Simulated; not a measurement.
# Simulated STM of Ti2CO2 MXene, 2 layers, AB, part 2 of 4

Wanted: filled- and empty-state images of Ti2CO2 MXene, 2 layers, AB.

Plane-wave DFT, PBE-D3(BJ), built-in PAW (the session's first sound run).

So far. Step 2 (Relaxing the slab): The lattice constant a goes from 3.100 to 3.009 Å.

### 3. Images and spectra

This step: plane-wave DFT, PBE-D3(BJ), built-in PAW; Tersoff-Hamann images.

In the Tersoff-Hamann model the current follows the density of the states between the Fermi level and the bias, at the tip's place. That density is a faint tail, so the mesh is dense, empty bands are added and converged tightly, and narrow windows give the spectrum.

The cell differs from the one that the last finished run ended in (c 55.386 → 28.752 Å).

input.yaml reads:

```yaml
crystal:
  lattice:
    - [3.0086599961, 0.0, 0.0]
    - [-1.5043299981, 2.605575988, 0.0]
    - [0.0, 0.0, 28.7522606864]
  atoms:
    - { symbol: O, position: [0.3333333333, 0.6666666667, 0.2956289279] }
    - { symbol: Ti, position: [0.6666666667, 0.3333333333, 0.3274398063] }
    - { symbol: C, position: [0.0, 0.0, 0.3727026464] }
    - { symbol: Ti, position: [0.3333333333, 0.6666666667, 0.4179643128] }
    - { symbol: O, position: [0.6666666667, 0.3333333333, 0.4496263729] }
    - { symbol: O, position: [0.6666666667, 0.3333333333, 0.5503736271] }
    - { symbol: Ti, position: [0.0, 0.0, 0.5820356872] }
    - { symbol: C, position: [0.3333333333, 0.6666666667, 0.6272973536] }
    - { symbol: Ti, position: [0.6666666667, 0.3333333333, 0.6725601937] }
    - { symbol: O, position: [0.0, 0.0, 0.7043710721] }
kpoints:
  mp_grid: { grid: [24, 24, 1] }
hamiltonian:
  xc: pbe
  dispersion: d3bj
scf:
  occupations: { method: fermi_dirac, width: 0.05 }
  convergence: { dr2_threshold: 1.0e-09 }
  n_extra_bands: 18
efield:
  axis: 3
  dipole_correction: true
  ramp_position: 0.97
  ramp_width: 0.06
output:
  band_densities:
    - { e_range: [-0.8, 0] }
    - { e_range: [-2.0, 0] }
    - { e_range: [-3.0, 0] }
    - { e_range: [0, 0.8] }
    - { e_range: [0, 2.0] }
    - { e_range: [0, 3.0] }
    - { e_range: [-3.0, -2.8] }
    - { e_range: [-2.8, -2.6] }
    - { e_range: [-2.6, -2.4] }
    - { e_range: [-2.4, -2.2] }
    - { e_range: [-2.2, -2.0] }
    - { e_range: [-2.0, -1.8] }
    - { e_range: [-1.8, -1.6] }
    - { e_range: [-1.6, -1.4] }
    - { e_range: [-1.4, -1.2] }
    - { e_range: [-1.2, -1.0] }
    - { e_range: [-1.0, -0.8] }
    - { e_range: [-0.8, -0.6] }
    - { e_range: [-0.6, -0.4] }
    - { e_range: [-0.4, -0.2] }
    - { e_range: [-0.2, 0.0] }
    - { e_range: [0.0, 0.2] }
    - { e_range: [0.2, 0.4] }
    - { e_range: [0.4, 0.6] }
    - { e_range: [0.6, 0.8] }
    - { e_range: [0.8, 1.0] }
    - { e_range: [1.0, 1.2] }
    - { e_range: [1.2, 1.4] }
    - { e_range: [1.4, 1.6] }
    - { e_range: [1.6, 1.8] }
    - { e_range: [1.8, 2.0] }
    - { e_range: [2.0, 2.2] }
    - { e_range: [2.2, 2.4] }
    - { e_range: [2.4, 2.6] }
    - { e_range: [2.6, 2.8] }
    - { e_range: [2.8, 3.0] }
  band_residual_tolerance: 0.0001
  dos: { projected: true, e_range: [-5, 4] }
  write_potential: true
  write_density: true
  volumetric_format: npy
```

Launch:

```sh
$ dft run input.yaml --threads 4 --pin off --max-ram 6144MiB --backend cpu --events-out ev --progress --plain --runs-dir out
```

Numbers of over 12 decimals in the logs are rounded to 6 here.

The program printed:

```text
[...]
Crystal: 10 atoms, lattice volume = 225.397 Å³
Basis set: ecut = 420 eV, 4249 PW (Γ)
Bands: 58, of which v1, the nominal top of the filled ones, is band 40 counted from 1 (39 counted from 0)
Symmetry: 6 space group operations
k-points: 61 of 576 (time reversal used)
[...]
SCF iter   1: F=—  HF=-12783.395972 eV  |F-HF|=—  |Δ(HF+E_count)|=         —  Δρ=4.41e-3  dr2=7.07e-2  ethr=1.77e-3  p=-0.000 e·Å  D=-1.45e-15 V/Å  ΔV_dip=0.00 eV  dr2_dipole=8.65e-8  V_vac-E_F(+/−)=5.26/5.26 eV  ⟨swp⟩=6.2  Hψ=14981  notcnv=0  defer=175
efield: sawtooth ramp at fractional position 0.9700 (set: `efield.ramp_position`, or a place that a band, a saddle search or an elastic batch's reference lends), width 0.0600; the density the first Hamiltonian is built on has a dipole p = -0.000 e·Å; the dipole correction subtracts the counter field D = -1.45e-15 V/Å, which shifts the + side's vacuum level by +0.00 eV against the − side's; the planar-averaged density in the ramp window peaks in size at 2.9e-6 e/Å³
[...]
SCF iter   2: F=—  HF=-12783.385150 eV  |F-HF|=—  |Δ(HF+E_count)|=   1.08e-2  Δρ=2.62e-3  dr2=3.49e-2  ethr=8.84e-5  p=-0.000 e·Å  D=-4.54e-5 V/Å  ΔV_dip=0.00 eV  dr2_dipole=4.44e-7  V_vac-E_F(+/−)=5.48/5.48 eV  ⟨swp⟩=2.0  Hψ=5787  notcnv=0  defer=614
[...]
SCF iter  15: F=-12783.382095 eV  HF=-12783.382095 eV  |F-HF|=1.76e-10  |Δ(HF+E_count)|=  7.42e-10  Δρ=3.49e-7  dr2=1.78e-10  ethr=1.25e-12  p=-0.000 e·Å  D=-3.34e-8 V/Å  ΔV_dip=0.00 eV  dr2_dipole=4.97e-13  V_vac-E_F(+/−)=5.75/5.75 eV  ⟨swp⟩=14.6  Hψ=14563  notcnv=0
SCF 1 converged in 15 iterations: F = -12783.382095 eV  dr2 = 1.78e-10
[...]
NSCF: frozen V_eff on 61 k-points
efield: sawtooth ramp at fractional position 0.9700 (kept from the solve that this one continues, or follows in the run), width 0.0600; the density the first Hamiltonian is built on has a dipole p = -0.000 e·Å; the dipole correction subtracts the counter field D = -3.34e-8 V/Å, which shifts the + side's vacuum level by +0.00 eV against the − side's; the planar-averaged density in the ramp window peaks in size at 1.3e-7 e/Å³
[...]
SCF converged after 15 iterations
Free energy (F): -12783.382095 eV
[...]
Internal energy: -12783.381143 eV  (E = F + TS)
E sigma→0 (E₀):  -12783.381619 eV
Entropy (-TS):   -0.000952 eV (-0.095 meV/atom)
Fermi energy:    2.605642 eV
Dipole field:    D = 0.000001 V/Å  (p = 0.000001 e·Å, saw-weighted, corrected)
Work function:   Φ+ = 5.7494 eV   Φ− = 5.7495 eV
Levels:          The Fermi level and band energies are counted from a zero that moves with the ramp; work functions are not
[...]
--- Band table (eV; the first three rows and the last of 61) ---
  k-point 0: bands = [... 36 lower, 2.5008, 2.5008, 2.5156, 2.5156, 3.1762, 3.1762, 3.1769, 3.1769, ... 14 higher]
  k-point 1: bands = [... 36 lower, 2.2458, 2.2595, 2.3333, 2.3459, 3.2987, 3.3007, 3.3441, 3.3489, ... 14 higher]
  k-point 2: bands = [... 36 lower, 1.7559, 1.7610, 2.0325, 2.0433, 3.3607, 3.3713, 3.6284, 3.6351, ... 14 higher]
  k-point 60: bands = [... 36 lower, -0.5172, -0.3607, -0.3607, -0.1687, 3.7031, 3.7031, 4.1254, 4.1254, ... 14 higher]
--- Band densities, each state counted as filled ---
  window                                       electrons  max residual (eV)  cut levels
  e_range: [-0.8, 0]                            0.222222             1.8e-6           0
  e_range: [-2, 0]                              4.531250             4.0e-6           0
  e_range: [-3, 0]                              9.166667             4.1e-6           0
  e_range: [0, 0.8]                             3.222222             4.0e-5           0
  e_range: [0, 2]                              12.555556             4.8e-5           0
  e_range: [0, 3]                              24.000000             3.1e-6           0
  e_range: [-3, -2.8]                           0.888889             3.3e-6           0
  e_range: [-2.8, -2.6]                         0.819444             3.2e-6           0
  e_range: [-2.6, -2.4]                         0.729167             3.1e-6           0
  e_range: [-2.4, -2.2]                         0.916667             3.7e-6           0
  e_range: [-2.2, -2]                           1.281250             4.1e-6           0
  e_range: [-2, -1.8]                           1.156250             4.0e-6           0
  e_range: [-1.8, -1.6]                         1.270833             3.9e-6           0
  e_range: [-1.6, -1.4]                         0.541667             3.6e-6           0
  e_range: [-1.4, -1.2]                         0.461806             4.0e-6           0
  e_range: [-1.2, -1]                           0.565972             3.9e-6           0
  e_range: [-1, -0.8]                           0.312500             3.6e-6           0
  e_range: [-0.8, -0.6]                         0.041667             1.1e-6           0
  e_range: [-0.6, -0.4]                         0.083333             1.8e-6           0
  e_range: [-0.4, -0.2]                         0.083333             1.4e-6           0
  e_range: [-0.2, 0]                            0.013889             6.9e-7           0
  e_range: [0, 0.2]                             0.031250             1.4e-5           0
  e_range: [0.2, 0.4]                           0.447917             1.7e-5           0
  e_range: [0.4, 0.6]                           0.993056             2.4e-5           0
  e_range: [0.6, 0.8]                           1.750000             4.0e-5           0
  e_range: [0.8, 1]                             0.645833             3.5e-5           0
  e_range: [1, 1.2]                             0.368056             3.3e-5           0
  e_range: [1.2, 1.4]                           0.763889             3.4e-5           0
  e_range: [1.4, 1.6]                           2.722222             4.3e-5           0
  e_range: [1.6, 1.8]                           3.562500             4.4e-5           0
  e_range: [1.8, 2]                             1.270833             4.8e-5           0
  e_range: [2, 2.2]                             0.791667             3.4e-5           0
  e_range: [2.2, 2.4]                           3.826389             3.3e-5           0
  e_range: [2.4, 2.6]                           2.666667             3.3e-5           0
  e_range: [2.6, 2.8]                           4.069444             1.9e-5           0
  e_range: [2.8, 3]                             0.090278             1.9e-6           0
```

It took 1.7 min on 4 threads of Arm Neoverse N1, shared host; peak memory 1.2 GiB.

This step gave:

```
energy at zero smearing  : -12783.3816 eV
dipole along the normal  : 1.07e-6 e·Å
decay constant at -0.8 V : 1.280 Å⁻¹
decay constant at -2 V   : 1.374 Å⁻¹
decay constant at -3 V   : 1.442 Å⁻¹
decay constant at +0.8 V : 1.339 Å⁻¹
decay constant at +2 V   : 1.157 Å⁻¹
decay constant at +3 V   : 1.125 Å⁻¹
```

Tip height over the top atom over a1 and a2. Constant current at the density 7.462e-06 e/Å^3, sample bias +2 V.

Ten even steps from '_' (3.482 Å) to '@' (3.522 Å):
```
@@@@@@%%##**++====----::::----====++**##%%@@@@@@
@@@@%%####**++====----------====++**####%%@@@@@@
%%%%####**++======--------======++**####%%%%@@@@
%%####**++++====----------====++++**####%%%%%%%%
##****++++======--------======++++****##########
**++++========----------========++++************
++==========------------==========++++++++++++++
========------------------======================
------------------------------------------------
--------------------------------::::::::::::::--
::::--------------------::::::::::::::::::::::::
::::------======------::::::..................::
::----============----::::......________......::
----==============----::....______________....::
--======++++======----::....____________....::--
====++++++++++====--::::..______________..::::--
++++********++++==--::::..____________..::::--==
****######****++==--::::..__________..::::--==++
############**++==--::::..________..::::--==++**
%%%%%%%%%%##**++==--::::....__....::::--==++**##
%%@@@@%%%%##**++==--::::........::::--==++**##%%
@@@@@@@@%%##**++==--::::......::::--==++**##%%@@
@@@@@@@@%%##**++==----::::::::----==++**##%%@@@@
@@@@@@%%%%##**++==----::::::----==++**##%%%%@@@@
```
Columns: a1 from 0 to 0.958; rows upwards: a2 from 0 to 0.958.

Tip height over the top atom over a1 and a2. Constant current at the density 6.639e-09 e/Å^3, sample bias -0.8 V.

Ten even steps from '0' (3.480 Å) to '9' (3.513 Å):
```
233456666544445666654332
334556654433344566554333
445555543322334555554444
555555432212234555555555
666554321111234556666666
666543210001234566666766
665432100001234566777777
664321000001234667888887
654321000012345678899887
643211000112346788999887
543221111223456789999876
543322222334567899999876
544333333445678999999876
654444444566789999999876
665555556677899999999877
666555666788999999999887
666556667889999999999887
665556678899999999999887
655556678999999999999876
544456678999999999998766
433456778888888888887765
333456678887777788876654
223456677776666777766543
223456666665556666665432
```
Columns: a1 from 0 to 0.958; rows upwards: a2 from 0 to 0.958.

Tip height over the top atom over a1 and a2. Constant current at the density 2.338e-06 e/Å^3, sample bias -2 V.

Values in Å, 12 rows by 16 columns, each cell a mean:
```
3.550 3.545 3.535 3.524 3.509 3.497 3.485 3.481 3.482 3.488 3.501 3.513 3.528 3.538 3.547 3.551
3.539 3.533 3.521 3.511 3.497 3.488 3.481 3.480 3.485 3.493 3.506 3.517 3.530 3.537 3.542 3.543
3.523 3.515 3.505 3.496 3.485 3.480 3.477 3.479 3.486 3.494 3.506 3.514 3.523 3.528 3.530 3.528
3.504 3.498 3.490 3.483 3.478 3.475 3.476 3.479 3.485 3.492 3.500 3.505 3.510 3.512 3.512 3.509
3.487 3.484 3.481 3.479 3.476 3.476 3.478 3.479 3.483 3.485 3.489 3.492 3.493 3.493 3.492 3.490
3.479 3.480 3.481 3.482 3.482 3.482 3.481 3.480 3.479 3.478 3.477 3.476 3.476 3.476 3.477 3.478
3.483 3.487 3.492 3.493 3.493 3.491 3.485 3.481 3.475 3.470 3.466 3.464 3.464 3.467 3.472 3.477
3.497 3.503 3.508 3.508 3.505 3.499 3.491 3.482 3.472 3.465 3.460 3.459 3.463 3.469 3.479 3.488
3.516 3.522 3.524 3.522 3.515 3.507 3.494 3.483 3.470 3.463 3.460 3.463 3.471 3.482 3.495 3.506
3.534 3.538 3.537 3.532 3.522 3.511 3.495 3.483 3.471 3.466 3.468 3.474 3.487 3.500 3.515 3.525
3.547 3.548 3.543 3.536 3.523 3.510 3.493 3.482 3.474 3.473 3.479 3.489 3.505 3.518 3.532 3.541
3.552 3.550 3.543 3.533 3.518 3.505 3.490 3.482 3.478 3.481 3.491 3.503 3.520 3.532 3.544 3.550
```
Columns: a1 from 0 to 0.958; rows upwards: a2 from 0 to 0.958.

Tip height over the top atom over a1 and a2. Constant current at the density 3.144e-06 e/Å^3, sample bias -3 V.

Values in Å, 12 rows by 16 columns, each cell a mean:
```
3.57 3.57 3.55 3.53 3.51 3.49 3.48 3.47 3.47 3.48 3.50 3.52 3.54 3.56 3.57 3.57
3.56 3.55 3.53 3.51 3.49 3.48 3.47 3.47 3.47 3.49 3.51 3.52 3.54 3.55 3.56 3.56
3.53 3.52 3.51 3.49 3.47 3.46 3.46 3.46 3.47 3.49 3.51 3.52 3.53 3.54 3.54 3.54
3.50 3.49 3.48 3.47 3.46 3.46 3.46 3.46 3.47 3.48 3.50 3.51 3.52 3.52 3.52 3.51
3.48 3.47 3.47 3.46 3.46 3.46 3.46 3.46 3.47 3.48 3.48 3.49 3.49 3.49 3.49 3.49
3.47 3.47 3.47 3.47 3.47 3.47 3.47 3.47 3.47 3.47 3.47 3.47 3.47 3.47 3.47 3.47
3.47 3.48 3.48 3.49 3.49 3.48 3.48 3.47 3.46 3.46 3.45 3.45 3.45 3.45 3.46 3.46
3.50 3.50 3.51 3.51 3.51 3.50 3.49 3.47 3.46 3.45 3.44 3.44 3.45 3.46 3.47 3.48
3.52 3.53 3.53 3.53 3.52 3.51 3.49 3.48 3.46 3.45 3.44 3.45 3.46 3.47 3.49 3.51
3.55 3.55 3.55 3.55 3.53 3.52 3.49 3.48 3.46 3.45 3.45 3.46 3.48 3.50 3.52 3.54
3.57 3.57 3.56 3.55 3.53 3.52 3.49 3.47 3.46 3.46 3.47 3.48 3.51 3.53 3.55 3.56
3.58 3.57 3.56 3.55 3.53 3.51 3.48 3.47 3.47 3.47 3.49 3.50 3.53 3.55 3.56 3.57
```
Columns: a1 from 0 to 0.958; rows upwards: a2 from 0 to 0.958.

Density over a1 and a2. Constant height 3.5 Å over the top atom, sample bias -3 V.

Ten even steps from '0' (2.66 × 1e-6 e/Å³) to '9' (4.01 × 1e-6 e/Å³):
```
999876543211112345678999
998765432211122345678999
887654322111122345678888
776543321111123345677888
665433211111123345667777
554332111111123345566666
443221110011122344555555
332211100011122333444443
222111100111122223333332
211111111111112222222222
111111111111111111111111
111111111111111111111111
112222222211110000000011
222233322221100000000011
233333333221100000000112
344444443221100000001122
455555543321100000011233
566666554321100000112345
677776654321100001123456
788877654321100011234567
899887654321100112345678
999887654321111123456788
999887653221111223567889
999876543221112234567899
```
Columns: a1 from 0 to 0.958; rows upwards: a2 from 0 to 0.958.

Table of local density of states 4 A over the top atom by energy, zero at the Fermi level of the run, which the smearing sets inside the gap; values in e/(Å³ eV):

| energy (eV) | mean over the cell | over O (atom 10) | over Ti (atom 9) | over C (atom 8) |
| --- | --- | --- | --- | --- |
| -2.90 | 2.7e-7 | 4.0e-7 | 2.2e-7 | 1.9e-7 |
| -2.50 | 1.0e-7 | 1.4e-7 | 8.9e-8 | 8.1e-8 |
| -2.10 | 1.6e-7 | 2.1e-7 | 8.7e-8 | 1.7e-7 |
| -1.70 | 7.7e-8 | 1.0e-7 | 5.9e-8 | 7.1e-8 |
| -1.30 | 6.9e-7 | 7.4e-7 | 6.6e-7 | 6.6e-7 |
| -0.90 | 7.2e-7 | 7.6e-7 | 7.0e-7 | 7.0e-7 |
| -0.50 | 6.2e-9 | 6.4e-9 | 6.2e-9 | 5.9e-9 |
| -0.10 | 2.3e-12 | -1.2e-19 | 9.3e-20 | -3.1e-19 |
| 0.10 | 1.2e-8 | 1.8e-8 | 2.3e-9 | 1.7e-8 |
| 0.50 | 1.0e-6 | 1.1e-6 | 8.5e-7 | 1.1e-6 |
| 0.90 | 1.1e-7 | 7.2e-8 | 1.5e-7 | 1.0e-7 |
| 1.30 | 1.5e-6 | 1.6e-6 | 1.5e-6 | 1.5e-6 |
| 1.70 | 2.0e-6 | 2.1e-6 | 2.0e-6 | 2.0e-6 |
| 2.10 | 4.4e-6 | 4.5e-6 | 4.4e-6 | 4.3e-6 |
| 2.50 | 2.9e-6 | 3.5e-6 | 2.5e-6 | 2.6e-6 |
| 2.90 | 1.3e-7 | 1.4e-7 | 1.2e-7 | 1.2e-7 |

States from 0 to 3 eV. Table of planar mean of the window's density by height over the top atom:

| height over the top atom (Å) | planar mean of the window's density (e/Å³) |
| --- | --- |
| 1.50 | 0.00224 |
| 1.75 | 0.00114 |
| 2.00 | 6.0e-4 |
| 2.25 | 3.3e-4 |
| 2.50 | 1.8e-4 |
| 2.75 | 9.9e-5 |
| 3.00 | 5.5e-5 |
| 3.25 | 3.1e-5 |
| 3.50 | 1.7e-5 |
| 3.75 | 9.9e-6 |
| 4.00 | 5.6e-6 |
| 4.25 | 3.2e-6 |
| 4.50 | 1.8e-6 |
| 4.75 | 1.1e-6 |
| 5.00 | 6.1e-7 |
| 5.25 | 3.6e-7 |
| 5.50 | 2.1e-7 |
| 5.75 | 1.2e-7 |
| 6.00 | 7.1e-8 |
| 6.25 | 4.1e-8 |
| 6.50 | 2.4e-8 |
| 6.75 | 1.4e-8 |
| 7.00 | 8.5e-9 |

Projected DOS per atom over height of the atomic layer and energy from the Fermi level. Layers: O Ti C Ti O O Ti C Ti O from below.

Ten even steps from '0' (0.00 states/eV) to '9' (3.49 states/eV), each cell a mean:
```
0101001010
1404114041
0101001010
1828118281
0606006060
0909009090
0202002020
0202002020
0202002020
0000000000
0000000000
0000000000
0010000100
0020000200
1141111411
0020000200
0020000200
1121111211
0000000000
3000330003
7211661127
6222772226
```
Columns: height of the atomic layer (Å) from 8.5 to 20.3 (not evenly spaced); rows upwards: energy from the Fermi level (eV) from -4.97 to 3.92.

Band density in the ca plane at fractional y = 0.667, with atoms of O and Ti and C within 0.2 Å of it.

Values in units of 1e-3 Å⁻³, 5 rows by 16 columns, each cell a mean:
```
0.0 0.0 0.0 0.0 0.0 0.0 0.0 0.2 1.0 5.3 4.7 0.5 0.9 0.1 0.4 0.7
0.0 0.0 0.0 0.0 0.0 0.0 0.0 0.7 0.8 3.5 3.8 0.9 0.6 0.0 0.3 0.6
0.0 0.0 0.0 0.0 0.0 0.0 0.0 5.4 1.2 0.7 2.3 6.0 0.3 0.0 0.1 0.1
0.0 0.0 0.0 0.0 0.0 0.0 0.0 6.7 1.2 0.3 1.8 8.1 0.2 0.0 0.0 0.1
0.0 0.0 0.0 0.0 0.0 0.0 0.0 1.7 0.7 2.4 3.3 1.9 0.4 0.0 0.2 0.4
```
Columns run along c (16.0 Å, from fractional 0.03 to 0.59 of the cell), rows up along a (3.0 Å). Atoms in or near the plane, at fractional coordinates: O at (0.30, 0.33), Ti at (0.42, 0.33).

Band density in the ca plane at fractional y = 0.667, with atoms of O and Ti and C within 0.2 Å of it.

Ten steps, logarithmic in the rise over the least value, from '0' (0.00 Å⁻³) to '9' (0.44 Å⁻³), each cell a mean:
```
45666643233210012332344444432333100000000000
45666643233210012332344444432333100000000000
35566543232210012222356666532222100000000000
23444555532100001112467887642111000000000000
21223478741000000012468999753100000000000000
21122478741000000012468999753100000000000000
23344566642100000112467888642111000000000000
34555553322110001222356666532222100000000000
```
Columns run along c (16.0 Å, from fractional 0.33 to 0.88 of the cell), rows up along a (3.0 Å). Atoms in or near the plane, at fractional coordinates: Ti at (0.42, 0.33), C at (0.63, 0.33).

Band density in the ca plane at fractional y = 0.667, with atoms of O and Ti and C within 0.2 Å of it.

Ten steps, logarithmic in the rise over the least value, from '0' (0.00 Å⁻³) to '9' (0.69 Å⁻³), each cell a mean:
```
00000000000000001223456776543333210123433455
00000000000000001123456776543343210123433345
00000000000000012333346666543332100123333466
00000000000000125665334555666532100011124578
00000000000000147998412344688631000000124689
00000000000000147998512344688631000000124689
00000000000000135776324555667531100001124678
00000000000000012333345666543332100112223567
```
Columns run along c (16.0 Å, from fractional 0.07 to 0.63 of the cell), rows up along a (3.0 Å). Atoms in or near the plane, at fractional coordinates: O at (0.30, 0.33), Ti at (0.42, 0.33), C at (0.63, 0.33).

Over the biases and setpoints the corrugation runs from 0.033 to 0.15 Å.

(Part 2 of 4 ends here.)

[Logs are printed without paths, hosts, clocks, repeated set-up lines and the standing remarks that a program may print on its own settings, such as how far it seeks lower states.]

[Hosts, paths, dates, database ids (printed as entryN), source tags and the programs' standing remarks are cut or masked in the printed files.]
